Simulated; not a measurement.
# One crystal, many levels of theory: GeH (hydrogen-terminated (111) film, 2 layers)

Aim: the gap of GeH (hydrogen-terminated (111) film, 2 layers) at several levels of theory on one structure, with the time that each takes.

Calculated with an electronic-structure code; density functionals, hybrids and G0W0, plane waves, PAW.

## 1. The structure

The cell holds 4 atoms: 2 Ge and 2 H. Cell: a = 4.001 Å, b = 4.001 Å, c = 30.900 Å, α = 90.0°, β = 90.0°, γ = 60.0°. It derives from Ge. Vacuum lies along c.

The structure was relaxed with PBEsol (ions only). The runs that relaxed it are not among those shown. The Coulomb interaction is cut off across the vacuum.

## 2. PBEsol on the 6×6×1 mesh

Levels along a band path, at the cheap level, show where the edges lie and whether the meshes to come will hold them.

This step: DFT, PBEsol, plane waves, PAW; PAW set soft_1.

Contents of input.yaml:

```yaml
crystal:
  lattice:
    - [4.000810168, 0.0, 0.0]
    - [2.000405084, 3.4648032412, 0.0]
    - [0.0, 0.0, 30.9]
  atoms:
    - { symbol: Ge, position: [0.6666666667, 0.6666666667, 0.4880669943] }
    - { symbol: Ge, position: [0.0, 1.0, 0.5119330057] }
    - { symbol: H, position: [0.6666666667, 0.6666666667, 0.4380182977] }
    - { symbol: H, position: [0.0, 1.0, 0.5619817023] }
  periodic: [true, true, false]
kpoints:
  mp_grid: { grid: [6, 6, 1] }
  band_path:
    path:
      - [0, 0, 0]
      - [0.5, 0, 0]
      - [0.6666666666667, 0.3333333333333, 0]
      - [0, 0, 0]
    npoints: 10
hamiltonian:
  xc: pbesol
  pseudopotentials: { kind: paw, paw: { folder: soft_1 }, xc_functional: pbe }
scf:
  occupations: { method: fermi_dirac, width: 0.02 }
  n_extra_bands: 5
output:
  eigenvalues: true
  forces: true
  stress: true
  write_density: true
  write_potential: true
  elf: true
  volumetric_format: npy
```

Command:

```sh
dft run input.yaml --threads 3 --pin off --max-ram 92160MiB --backend cuda --events-out ev --progress --plain --runs-dir out --devices 1 --max-vram 13GiB
```

Numbers of over 12 decimals in the logs are rounded to 6 here.

The log of the run:

```text
scf.n_extra_bands = 5 over 15 filled bands (N_el = 30.0): the run solves 20 bands
GPUs: using 1 of 1 available (devices: 1).
Engine: dft, x86_64-unknown-linux-gnu
Pseudopotentials: kind: paw
Pseudopotential: Ge, paw, valence charge 14, recommended cutoff 420 eV (normal), soft_1/Ge.paw
Pseudopotential: H, paw, valence charge 1, recommended cutoff 420 eV (normal), soft_1/H.paw
Functional definition: PBEsol
  exchange = pbesol_x
  correlation = pbesol_c
device memory: the entry about to start is reckoned to put 3.9 GiB on a device that reports 39.7 GiB free (of which the cap on the GPU budget leaves the run 13.0 GiB)
GPU FFT provider: cuFFT
GPU libraries: cuBLAS 13.8.2, cuFFT 12.4.0, cuSOLVER 12.3.4
Crystal: 4 atoms, lattice volume = 428.336 Å³
Basis set: ecut = 420 eV, 8419 PW (Γ), exchange–correlation on 54×54×432 points (8 copies of the dense FFT grid, shifted against one another)
Bands: 20, of which v1, the nominal top of the filled ones, is band 15 counted from 1 (14 counted from 0)
Symmetry: 12 space group operations
Space group: P-3m1 (ITA 164), of the structure as read, at distance tolerance 7.5e-5 Å
k-points: 7 of 36
Non-local potential: Ge, projectors of the file, l = 0: 2, l = 1: 2, l = 2: 3, l = 3: 1
Non-local potential: H, projectors of the file, l = 0: 2, l = 1: 1
PAW form: soft (Blöchl's): semilocal exchange-correlation on the pseudo side does not see the compensation charge
PAW frozen core: Ge, regenerated for the run's functional, and the local potential with it (the file was generated under x = pbe(κ = 0.804, μ = 0.219515), c = pbe(β = 0.066725))
PAW one-centre angular grid: Ge, 590 points (default); XC on 64 Gauss nodes
PAW one-centre angular grid: H, 110 points (default); XC on 64 Gauss nodes
Initial density: superposition of atomic densities (neutral atoms: chi_scale 0, normalization atom)
Initial wavefunctions: pseudopotential atomic-orbital guess
GPU buffer pool allocated for 157464 grid points (all kernels)
GPU transforms: local potential and band sums: pruned to the plane-wave sphere, on 27×27×216
Functional: x = pbesol(κ = 0.804, μ = 0.123457), c = pbesol(β = 0.046)
SCF iter   1: F=—  HF=-8538.304956 eV  |F-HF|=—  |Δ(HF+E_count)|=         —  Δρ=2.13e-2  dr2=1.69e0  ethr=3.10e-3  ⟨swp⟩=10.4  Hψ=939  notcnv=0
preconditioner: auto → none  [insulator: Δε(μ)=1.337 eV  Ē_g=10.121 eV  σ=0.020 eV  W_gap=1.00  n_scr=16 (ndim 8)  ℏωp=5.7 eV  f_vac=0.792  D(μ)=0.00/eV (n_scr^D=0)  ε∞_Penn≈1.3]
SCF iter   2: F=—  HF=-8537.845766 eV  |F-HF|=—  |Δ(HF+E_count)|=   4.59e-1  Δρ=8.28e-3  dr2=2.34e-1  ethr=3.10e-3  ⟨swp⟩=3.0  Hψ=264  notcnv=0  defer=7
SCF iter   3: F=—  HF=-8537.787870 eV  |F-HF|=—  |Δ(HF+E_count)|=   5.79e-2  Δρ=1.14e-3  dr2=1.73e-3  ethr=7.80e-4  ⟨swp⟩=3.4  Hψ=259  notcnv=0  defer=6
SCF iter   4: F=—  HF=-8537.787127 eV  |F-HF|=—  |Δ(HF+E_count)|=   7.43e-4  Δρ=2.25e-4  dr2=1.22e-4  ethr=5.75e-6  ⟨swp⟩=3.0  Hψ=301  notcnv=0  defer=7
SCF iter   5: F=—  HF=-8537.787116 eV  |F-HF|=—  |Δ(HF+E_count)|=   1.05e-5  Δρ=6.06e-5  dr2=1.34e-5  ethr=4.07e-7  ⟨swp⟩=2.4  Hψ=252  notcnv=0  defer=7
SCF iter   6: F=—  HF=-8537.787191 eV  |F-HF|=—  |Δ(HF+E_count)|=   7.45e-5  Δρ=1.58e-5  dr2=1.74e-6  ethr=4.47e-8  ⟨swp⟩=2.9  Hψ=260  notcnv=0  defer=7
SCF iter   7: F=—  HF=-8537.787190 eV  |F-HF|=—  |Δ(HF+E_count)|=   7.55e-7  Δρ=5.17e-6  dr2=1.28e-7  ethr=5.79e-9  ⟨swp⟩=2.4  Hψ=246  notcnv=0  defer=7
SCF iter   8: F=-8537.787190 eV  HF=-8537.787190 eV  |F-HF|=8.40e-10  |Δ(HF+E_count)|=   2.04e-8  Δρ=1.13e-6  dr2=5.44e-9  ethr=3.33e-10  ⟨swp⟩=22.6  Hψ=1356  notcnv=0
SCF 1 converged in 8 iterations: F = -8537.787190 eV  dr2 = 5.44e-9
[...]
device memory: the entry about to start is reckoned to put 2.5 GiB on a device that reports 46.9 GiB free (of which the cap on the GPU budget leaves the run 13.0 GiB)
NSCF: frozen V_eff on 31 k-points, pencils in batches of 32, up to order 88
WARN: The output density's exchange-correlation potential varies sharply where the density is thin. Do not read a vacuum level from v_tot or v_xc, or from such a field of the output density. On a cell that repeats whose density bears no net charge and no dipole along the vacuum's axis use v_es (v_loc + v_h of the components); under efield.dipole_correction with no amplitude use v_es + v_field, which holds any externa [...]
SCF converged after 8 iterations
Free energy (F): -8537.787190 eV
Harris-Foulkes:  -8537.787190 eV  (|F-HF|=8.40e-10)
Internal energy: -8537.787190 eV  (E = F + TS)
E sigma→0 (E₀):  -8537.787190 eV
Fermi energy:    -4.223704 eV
--- Per-component energies (eV) ---
  E_band       = -672.762335
  E_kinetic    = 211.133191
  E_local      = -44909.388373  (includes V_loc(G=0)·N_el)
  E_nonlocal   = 442.090946
  E_hartree    = 22161.858331
  E_xc         = -158.337265
  E_vxc        = -151.334900  (∫ρ·V_xc dr)
  E_paw        = -3948.245042  (= ΣΔE_a)
  E_vpaw       = -588.985683  (= ΣTr[D̂ρ^β])
  E_aug_tail   = -0.001780  (compensation charges beyond the density's cutoff)
  E_ewald      = 17661.266928
  E_core_change = 1.835876  (= ΣΔE_core)
  E_smearing   = -0.000000  (= −TS)
  E_closure    = 0.000000  (closes the sum)
  Σ components = -8537.787190   (vs F -8537.787190, Δ=0.00e0)
--- Forces (eV/Å), atoms counted from 1 ---
  atom   1  Ge    -0.00000000     0.00000000    -0.01540503
  atom   2  Ge    -0.00000000    -0.00000000     0.01540503
  atom   3  H      0.00000000    -0.00000000     0.00607236
  atom   4  H     -0.00000000     0.00000000    -0.00607236
  max |Σ_I F_I| component: 9.04e-18 eV/Å
--- 2D stress c σ (N/m, compression-positive) ---
        0.160854       0.000000       0.000000
       -0.000000       0.160854       0.000000
        0.000000       0.000000       0.000000
  P = ½ c Tr σ = 0.1609 N/m
--- Band table (eV; the first three rows and the last of 7) ---
  k-point 0: bands = [... 11 lower, -11.1229, -7.3154, -4.8437, -4.8437, -3.6175, -1.0620 (-1.0620°), -0.6768, -0.6768, ... 1 higher]
  k-point 1: bands = [... 11 lower, -11.1517, -7.3462, -6.9017, -5.3885, -2.3453, -0.8017 (-0.8017°), -0.6460 (-0.6460°), 0.1668, ... 1 higher]
  k-point 2: bands = [... 11 lower, -11.7164, -8.3877, -7.4687, -6.1363, -2.7713, -0.6517, -0.2290 (-0.2290°), 0.8173, ... 1 higher]
  k-point 6: bands = [... 11 lower, -13.3432, -8.2613, -7.9295, -7.9295, -0.6259, -0.2737, -0.2737, 2.1413, ... 1 higher]
  ° read free of the cell's end (the report's vacuum.weakly_bound_levels)
```

Elapsed: 12 s, on 1 × NVIDIA H100 80GB HBM3 (shared by 6 runs) with 3 threads of AMD EPYC 7R13 (Zen 3), shared host; peak memory 1 GiB.

Numbers from this step:

* filled bands: 15
* gap: 1.226 eV
* valence top at: Γ
* conduction bottom at: Γ
* least direct gap: 1.226 eV
* cell height: 30.9 Å
* thickness between outer atoms: 3.830 Å
* ionisation potential (top face): 4.844 eV
* electron affinity (top face): 3.617 eV

The gap is direct, at Γ.

## 3. PBEsol+SOC on the 6×6×1 mesh

Spin-orbit coupling can split or shift the edges; a non-collinear run measures by how much.

This step: DFT, PBEsol with spin-orbit coupling, plane waves, PAW; PAW set soft_1.

Contents of input.yaml:

```yaml
crystal:
  lattice:
    - [4.000810168, 0.0, 0.0]
    - [2.000405084, 3.4648032412, 0.0]
    - [0.0, 0.0, 30.9]
  atoms:
    - { symbol: Ge, position: [0.6666666667, 0.6666666667, 0.4880669943] }
    - { symbol: Ge, position: [0.0, 1.0, 0.5119330057] }
    - { symbol: H, position: [0.6666666667, 0.6666666667, 0.4380182977] }
    - { symbol: H, position: [0.0, 1.0, 0.5619817023] }
  periodic: [true, true, false]
kpoints:
  mp_grid: { grid: [6, 6, 1] }
  band_path:
    path: [[0.0, 0.0, 0.0], [0.5, 0.0, 0.0], [0.6666666667, 0.3333333333, 0.0]]
    npoints: 1
hamiltonian:
  xc: pbesol
  pseudopotentials: { kind: paw_fr, paw: { folder: soft_1 }, xc_functional: pbe }
scf:
  occupations: { method: fermi_dirac, width: 0.02 }
  n_extra_bands: 10
magnetization:
  noncollinear: true
  spin_orbit: true
output:
  eigenvalues: true
  forces: true
  stress: true
```

The log of the run:

```text
[...]
GPUs: using 1 of 1 available (devices: 1).
[...]
non-collinear run that drives no moment, with spin-orbit: no starting moment large enough to seed its density (crystal.atoms[].spin), no starting occupations that ask for one, no magnetisation constraint and no magnetic field, so the semilocal B_xc is pinned to zero
[...]
GPU FFT provider: cuFFT
GPU libraries: cuBLAS 13.8.2, cuFFT 12.4.0, cuSOLVER 12.3.4
Crystal: 4 atoms, lattice volume = 428.336 Å³
Basis set: ecut = 420 eV, 8419 PW (Γ), exchange–correlation on 54×54×432 points (8 copies of the dense FFT grid, shifted against one another)
Bands: 40, of which v1, the nominal top of the filled ones, is band 30 counted from 1 (29 counted from 0)
Symmetry: 12 space group operations + 12 with time reversal
[...]
k-points: 7 of 36
[...]
atom   2  Ge     0.00000000    -0.00000000     0.01573725
  atom   3  H      0.00000000    -0.00000000     0.00790305
  atom   4  H     -0.00000000     0.00000000    -0.00790305
  max |Σ_I F_I| component: 9.25e-18 eV/Å
--- 2D stress c σ (N/m, compression-positive) ---
        0.153735      -0.000000       0.000000
        0.000000       0.153735       0.000000
        0.000000       0.000000       0.000000
  P = ½ c Tr σ = 0.1537 N/m
--- Band table (eV; the first three rows and the last of 7) ---
  k-point 0: bands = [... 26 lower, -4.9406, -4.9406, -4.7466, -4.7466, -3.6165, -3.6165, -1.0672 (-1.0673°), -1.0672 (-1.0673°), ... 6 higher]
  k-point 1: bands = [... 26 lower, -6.9011, -6.9011, -5.3870, -5.3870, -2.3457, -2.3457, -0.8026 (-0.8026°), -0.8026 (-0.8026°), ... 6 higher]
  k-point 2: bands = [... 26 lower, -7.4713, -7.4713, -6.1349, -6.1349, -2.7704, -2.7704, -0.6510, -0.6510, ... 6 higher]
  k-point 6: bands = [... 26 lower, -7.9416, -7.9416, -7.9113, -7.9113, -0.6254, -0.6254, -0.2840, -0.2840, ... 6 higher]
  ° read free of the cell's end (the report's vacuum.weakly_bound_levels)
[key lines of the parts left out:]
SCF converged after 8 iterations
Magnetization: |M| = 0.0000 μB,  M = (+0.0000, +0.0000, +0.0000) μB
Free energy (F): -8537.975478 eV
Fermi energy:    -4.181514 eV
```

Run time: 12 s. Hardware: 1 × NVIDIA H100 80GB HBM3 (shared by 6 runs) with 3 threads; peak memory 1 GiB.

This step gave:

```
gap                             : 1.130 eV
valence top at                  : Γ
conduction bottom at            : Γ
least direct gap                : 1.130 eV
cell height                     : 30.9 Å
thickness between outer atoms   : 3.830 Å
ionisation potential (top face) : 4.746 eV
electron affinity (top face)    : 3.616 eV
```

The gap stands −0.10 eV against PBEsol.

## 4. HSE06 on the 6×6×1 mesh

HSE06 mixes in a quarter of exact exchange at short range. Exchange couples all pairs of k points, which makes a full band path dear, so levels are read on the mesh and at chosen points.

This step: DFT, HSE06, plane waves, PAW; PAW set soft_1.

input.yaml, the sections that differ from step 3:

```yaml
hamiltonian:
  xc: hse06
  pseudopotentials: { kind: paw, paw: { folder: soft_1 } }
scf:
  occupations: { method: fixed }
  n_extra_bands: 5
output:
  eigenvalues: true
# crystal, kpoints: as in step 3
# magnetization: removed
```

The log of the run:

```text
[...]
GPUs: using 1 of 1 available (devices: 1).
[...]
davidson cushion auto → on  (no smearing: the cushion is to keep the highest requested band from converging to the state above it; pin scf.eigensolver.cushion to override)
[...]
GPU FFT provider: cuFFT
GPU libraries: cuBLAS 13.8.2, cuFFT 12.4.0, cuSOLVER 12.3.4
Crystal: 4 atoms, lattice volume = 428.336 Å³
Basis set: ecut = 420 eV, 8419 PW (Γ)
[...]
k-point 0: bands = [... 11 lower, -12.1935, -8.1462, -5.2407, -5.2407, -3.2156, -0.8506, -0.3524, -0.2289, ... 1 higher]
  k-point 1: bands = [... 11 lower, -12.2136, -8.1795, -7.3934, -5.8205, -1.9607, -0.5459, -0.3666, 0.3753, ... 1 higher]
  k-point 2: bands = [... 11 lower, -12.7848, -9.1559, -8.2991, -6.6387, -2.4182, -0.2772, 0.1477, 0.9263, ... 1 higher]
  k-point 6: bands = [... 11 lower, -14.5553, -8.9238, -8.7616, -8.7616, -0.2365, 0.1900, 0.1900, 2.5914, ... 1 higher]
  the weakly bound empty levels are not read free of the cell's end (exact_exchange)
[key lines of the parts left out:]
Free energy (F): -8623.156472 eV
Fermi energy:    -5.240749 eV
```

The job ended after 34 s (1 × NVIDIA H100 80GB HBM3 (shared by 6 runs) with 3 threads; peak memory 1.4 GiB).

This step gave:

```
gap                             : 2.025 eV
valence top at                  : Γ
conduction bottom at            : Γ
least direct gap                : 2.025 eV
ionisation potential (top face) : 5.241 eV
electron affinity (top face)    : 3.216 eV
```

The gap stands +0.80 eV against PBEsol.

## 5. G0W0@PBEsol, 6×6×1 mesh, 631 empty bands, screening to 75 eV, PAW set soft_1 files

G0W0 replaces the xc potential by the self-energy, built once from these orbitals. Only a window of levels is corrected, while the sums run over the empty bands that the input names. This step takes PAW set soft_1 files.

This step: G0W0 on PBEsol, plane waves, PAW; PAW set soft_1.

Changes to input.yaml since step 4:

```diff
@@ -13,12 +13,13 @@
   mp_grid: { grid: [6, 6, 1] }
-  band_path:
-    path: [[0.0, 0.0, 0.0], [0.5, 0.0, 0.0], [0.6666666667, 0.3333333333, 0.0]]
-    npoints: 1
 hamiltonian:
-  xc: hse06
-  pseudopotentials: { kind: paw, paw: { folder: soft_1 } }
+  xc: pbesol
+  pseudopotentials: { kind: paw, paw: { folder: soft_1 }, xc_functional: pbe }
 scf:
   occupations: { method: fixed }
-  n_extra_bands: 5
-output:
-  eigenvalues: true
+  convergence: { dr2_threshold: 1.0e-10 }
+gw:
+  n_empty_bands: 631
+  ecut_chi: 75.0
+  qp_bands: [v2, c2]
+  qp_kpoints: band_edges
+  screening: { model: contour_deformation }
```

The log of the run:

```text
GPUs: using 1 of 1 available (devices: 1).
[...]
GPU FFT provider: cuFFT
GPU libraries: cuBLAS 13.8.2, cuFFT 12.4.0, cuSOLVER 12.3.4
Crystal: 4 atoms, lattice volume = 428.336 Å³
Basis set: ecut = 420 eV, 8419 PW (Γ)
Bands: 19, of which v1, the nominal top of the filled ones, is band 15 counted from 1 (14 counted from 0)
[... 1 set-up line as in the run before ...]
[...]
k-points: 7 of 36
[...]
3    17     -1.1293    -4.6743    -3.4179    -8.5156  0.7216    -0.6909    -0.7058  root
     4    14     -7.4739   -16.1286     2.6448   -12.5659  0.6764    -8.5012    -8.3918  root ?
     4    15     -6.5005   -14.7577     1.4098   -12.7886  0.6850    -7.0894    -7.0598  root
     4    16     -1.0448    -5.6398    -3.3513    -9.4290  0.7200    -0.5907    -0.6069  root
     4    17     -0.9869    -8.5947    -3.9899   -13.1836  0.6884    -0.3511    -0.3879  root
[key lines of the parts left out:]
SCF converged after 9 iterations
Free energy (F): -8537.787209 eV
Fermi energy:    -4.843838 eV
```

Elapsed: 37 s, on 1 × NVIDIA H100 80GB HBM3 (shared by 6 runs) with 3 threads; peak memory 2.3 GiB.

This step gave:

| Item | Value |
| --- | --- |
| bands summed | 646 |
| plane waves in the screening matrix | 613 |
| G0W0 gap on the mesh | 2.319 eV |
| k of the valence top | 0, 0, 0 |
| k of the conduction bottom | 0, 0, 0 |
| starting gap on the mesh | 1.226 eV |
| least direct G0W0 gap on the computed points | 2.319 eV |

The gap on the mesh goes from 1.23 eV to 2.32 eV, a correction of +1.09 eV. Between the two edge states, bare exchange in place of the xc potential would open the gap by 5.13 eV, and correlation takes back 4.04 eV.

## 6. The ladder

Times are wall times on 1 × NVIDIA H100 80GB HBM3 (shared by 6 runs) with 3 threads of AMD EPYC 7R13 (Zen 3), shared host, good to a factor of about two. G0W0 rows are gaps on the mesh, lowered by the amount that the mesh misses the start's edges, a rough step that assumes the same correction there, and left as they are where G0W0 moved an edge. Each GW time includes its own self-consistent start, and the row with a band path holds that path's cost.

```csv
level,mesh,"empty bands, cutoff",gap (eV),least direct gap (eV),time
PBEsol,6×6×1,-,1.23,1.23,12 s
PBEsol+SOC,6×6×1,-,1.13,1.13,12 s
HSE06,6×6×1,-,2.03,2.03,34 s
G0W0@PBEsol,6×6×1,"631, 75 eV",2.32,-,37 s
```

## 7. What came out

```yaml
pbesol: 1.23 eV
pbesol_soc: 1.13 eV
hse06: 2.03 eV
g0w0_pbesol: 2.32 eV (646 bands)
how_g0w0_is_read: gap on the mesh, lowered by the amount that the mesh misses the start's edges, a rough step that assumes the same correction there
known_limits: not at the basis limit; coarse mesh for a sheet; no spin-orbit coupling
```

What this shows: No functional comes within 0.25 eV of G0W0@PBEsol. Of the functionals, HSE06 lies nearest G0W0@PBEsol (−0.29 eV). Spin-orbit coupling changes the PBEsol gap by −0.10 eV; only rows marked SOC hold it. Bands and cutoff are finite, so the gap is not at the basis limit. The miss can reach some tenths of an eV and take either sign; the mesh is an error of its own. In a film the band edges may be surface states, so its gap need not approach the bulk's. At these cutoffs the gaps of films stand short of the band limit, often by tenths of an eV, while the trend with thickness is less touched. The mesh in the plane is coarse for a sheet; gap and any exciton binding can still move on denser ones.

[Paths, hosts, dates, memory and timing lines, banners, echoed tables and standing remarks are left out of the program output.]

[Logs are printed without paths, hosts, clocks, repeated set-up lines and the standing remarks that a program may print on its own settings, such as how far it seeks lower states.]

[Runs of the session that timed out or met a known fault of the program may be left out.]

[Cells called generated may have been cut or substituted from an entry of the Crystallography Open Database or the Materials Project.]

[Hosts, paths, dates, database ids (printed as entryN), source tags and the programs' standing remarks are cut or masked in the printed files.]
